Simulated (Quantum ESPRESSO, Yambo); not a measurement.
# TeWS (1T monolayer (Janus)): G0W0 with and without spin-orbit coupling, part 2 of 2

Wanted: the effect of spin-orbit coupling on the quasiparticle gap of TeWS (1T monolayer (Janus)).

Quantum ESPRESSO 7.5 and Yambo 5.3.0; PBE and many-body steps on it, plane waves. Known limits of the many-body steps: not at the basis limit; no spin-orbit coupling in some runs.

So far. Step 4 (Scalar-relativistic): The gap on the mesh goes from 0.43 eV to 0.70 eV, a correction of +0.27 eV. Step 5 (Empty states on the mesh, 6×6×1 mesh, 144 bands): On this mesh the gap is 0.241 eV.

### Step 6. Conversion and set-up

This step: Yambo 5.3.0; conversion and set-up on PBE with spin-orbit coupling, plane waves, norm-conserving pseudopotentials.

Command:

```bash
> (cd o/x.save; p2y > p2y.log; mv SAVE ../..); yambo > setup.log
```

Output:

```text
 Yambo, version 5.3.0

 [02] CORE Variables Setup
 =========================

  [02.01] Unit cells
  ==================

  Cell kind             :  HCP
  Atoms in the cell     :  W  S  Te
  number of W  atoms    :  1
  number of S  atoms    :  1
  number of Te atoms    :  1

  List of atomic masses
  Mass of W     :  183.8400
  Mass of S     :  32.06000
  Mass of Te    :  127.6000

  List of atomic coordinates    : [cc]
  W1       :   0.00000   0.00000  15.46331  order 1
  S1       : -0.31461E-09   3.6328       18.241      order 2
[...]
BZ  Q-points                                      :   36

 K/Q-points units:
 rlu = crystal or reduced units; cc = cartesian coordinates; iku = interal k-units

 Q [1]          [rlu]:  0.000000  0.000000  0.000000
 Q [2]          [rlu]:  0.12456E-16  0.16667       0.0000
 Q [3]          [rlu]:  0.24912E-16  0.33333       0.0000
 Q [4]          [rlu]: -0.37368E-16 -0.50000       0.0000
 Q [5]          [rlu]:  0.166667  0.166667  0.000000
 Q [6]          [rlu]:  0.166667  0.333333  0.000000
 Q [7]          [rlu]:  0.333333  0.333333  0.000000

  [03.01] X indexes
  =================

   [03.01.01] Sigma indexes
   ========================

 [06] Game Over & Game summary
```

### Step 7. With spin-orbit coupling

This step: G0W0 on PBE with spin-orbit coupling, plane waves, norm-conserving pseudopotentials.

Input file gw3.in:

```
HF_and_locXC
gw0
dyson
ppa
em1d
rim_cut
rim_w
RandQpts= 3000000
RandGvec= 100 RL
CUTGeo= "slab z"
RandGvecW= 9 RL
EXXRLvcs= 88 Ry
VXCRLvcs= 352 Ry
Chimod= "HARTREE"
% BndsRnXp
 1 | 144 |
%
NGsBlkXp= 5.5 Ry
% LongDrXp
 1 | 1 | 0 |
%
% GbndRnge
 1 | 144 |
%
DysSolver= "n"
ExtendOut
PPAPntXp= 27.21138 eV
% QPkrange
 7 | 7 | 41 | 48 |
 5 | 5 | 41 | 48 |
 1 | 1 | 41 | 48 |
%
```

Command:

```bash
> OMP_NUM_THREADS=1 mpirun -n 4 yambo -F gw3.in -J gw3 -C gw3 > gw3.log
```

Output:

```text
 Yambo, version 5.3.0

 [02] CORE Variables Setup
 =========================

  [... cell, symmetries and grids as in the set-up ...]

  [02.05] Energies & Occupations
  ==============================

  [X] === General ===
  [X] Electronic Temperature                        :  0.000000  0.000000 [eV K]
  [X] Bosonic    Temperature                        :  0.000000  0.000000 [eV K]
  [X] Finite Temperature mode                       : no
  [X] El. density                                   :  0.28642E+24 [cm-3]
  [X] Fermi Level                                   :  3.074376 [eV]

  [X] === Gaps and Widths ===
  [X] Conduction Band Min                           :  0.240566 [eV]
  [X] Valence Band Max                              :  0.000000 [eV]
  [X] Filled Bands                                  :   44
  [X] Empty Bands                                   :   45  144
  [X] Direct Gap                                    :  0.497221 [eV]
  [X] Direct Gap localized at k                     :   7
  [X] Indirect Gap                                  :  0.240566 [eV]
  [X] Indirect Gap between kpts                     :   7   5
  [X] Last valence band width                       :  0.967615 [eV]
  [X] 1st conduction band width                     :  1.199094 [eV]

 [03] Transferred momenta grid and indexing
 ==========================================

 IBZ Q-points                                      :   7
 BZ  Q-points                                      :   36

 K/Q-points units:
 rlu = crystal or reduced units; cc = cartesian coordinates; iku = interal k-units

 Q [1]          [rlu]:  0.000000  0.000000  0.000000
 Q [2]          [rlu]:  0.12456E-16  0.16667       0.0000
 Q [3]          [rlu]:  0.24912E-16  0.33333       0.0000
[...]
< -Wc [Q = 1] > 0.562940E-1 0.235987E-3 * < -Wc [Q = 2] > 0.006107 0.005918
   < -Wc [Q = 3] > 0.001053 0.001031 * < -Wc [Q = 4] > 0.352008E-3 0.348404E-3
   < -Wc [Q = 5] > 0.001542 0.001501 * < -Wc [Q = 6] > 0.495022E-3 0.488665E-3
   < -Wc [Q = 7] > 0.232477E-3 0.230491E-3

  Comparison between head Wc = W - v averages: < Wc > [au] RIM-W/RIM

   < -Wc [G = 1,G`=0] > 0.562940E-1 0.235987E-3 * < -Wc [G = 2,G`=0] >-0.002794 0.000000
   < -Wc [G = 3,G`=0] >-0.002794 0.000000 * < -Wc [G = 4,G`=0] >-0.329369E-4  0.00000
   < -Wc [G = 5,G`=0] >-0.329309E-4  0.00000 * < -Wc [G = 6,G`=0] > 0.197775E-3  0.00000
   < -Wc [G = 7,G`=0] > 0.197770E-3  0.00000 * < -Wc [G = 8,G`=0] >-0.204359E-4  0.00000
   < -Wc [G = 9,G`=0] >-0.204361E-4  0.00000

 [10] G0W0 (W PPA)
 =================

 [  GW  ] Bands range     :    1  144
 [GW/PPA] G damping       :  0.100000 [eV]

 QP @ state[ 1 ] K range:  1  1
 QP @ state[ 1 ] b range:   41   48
 QP @ state[ 2 ] K range:   5   5
 QP @ state[ 2 ] b range:   41   48
 QP @ state[ 3 ] K range:   7   7
 QP @ state[ 3 ] b range:   41   48

  Sc/G bands                                       :    1  144
  Sc/G damping                                     :  0.100000 ev
  Sc bands terminator                              : no
  Sx RL components                                 :  14467

  QP @ state[ 1 ] K range                          :  1  1
  QP @ state[ 1 ] b range                          :   41   48
  QP @ state[ 2 ] K range                          :   5   5
  QP @ state[ 2 ] b range                          :   41   48
  QP @ state[ 3 ] K range                          :   7   7
  QP @ state[ 3 ] b range                          :   41   48
  GF energies kind                                 : Perdew, Burke & Ernzerhof(X)+Perdew, Burke & Ernzerhof(C)
  GF WF`s kind                                     : Perdew, Burke & Ernzerhof(X)+Perdew, Burke & Ernzerhof(C)
  Xs energies kind                                 : Perdew, Burke & Ernzerhof(X)+Perdew, Burke & Ernzerhof(C)
  Xs WF`s kind                                     : Perdew, Burke & Ernzerhof(X)+Perdew, Burke & Ernzerhof(C)

 [14] Game Over & Game summary
```

Numbers from this step:

```
G0W0 gap on the points computed              : 0.4951 eV
starting gap on the mesh                     : 0.2406 eV
k of the valence top                         : 0.3333, 0.3333, 0
k of the conduction bottom                   : 0.1667, 0.1667, 0
least direct G0W0 gap on the computed points : 0.7928 eV
Z at the valence top                         : 0.6634
Z at the conduction bottom                   : 0.6533
```

Against G0W0 in Yambo (6×6×1 mesh, 72 bands, screening to 74.8 eV, Godby-Needs plasmon pole), the gap moves by −0.208 eV.

### Step 8. The runs together

| run | mesh | bands | screening cutoff (eV) | DFT gap (eV) | gap on the mesh (eV) | direct (eV) |
| --- | --- | --- | --- | --- | --- | --- |
| scalar-relativistic | 6×6×1 | 72 | 74.8 | 0.430 | 0.703 | 0.996 |
| with spin-orbit coupling | 6×6×1 | 144 | 74.8 | 0.241 | 0.495 | 0.793 |

### Step 9. What came out

```json
{
  "scalar-relativistic": "0.703 eV",
  "with spin-orbit coupling": "0.495 eV",
  "known limits": "not at the basis limit; no spin-orbit coupling in some runs"
}
```

**Reading.** With spin-orbit coupling: −0.208 eV against scalar-relativistic, −0.189 eV of it in the start. Bands and cutoff are finite, so the gap is not at the basis limit. The miss can reach some tenths of an eV and take either sign; the mesh is an error of its own. In the G0W0 runs levels were corrected at 3 k points alone, so a gap called «on the mesh» is the least over those, and an edge elsewhere would be missed. A denser mesh or path gives a starting gap of 0.27 eV: the GW mesh misses a band edge, so its gaps are not the fundamental one.

[Paths, hosts, dates, memory and timing lines, banners, echoed tables and standing remarks are left out of the program output.]

[Logs are printed without paths, hosts, clocks, repeated set-up lines and the standing remarks that a program may print on its own settings, such as how far it seeks lower states.]

[Runs of the session that timed out or met a known fault of the program may be left out.]

[Hosts, paths, dates, database ids (printed as entryN), source tags and the programs' standing remarks are cut or masked in the printed files.]
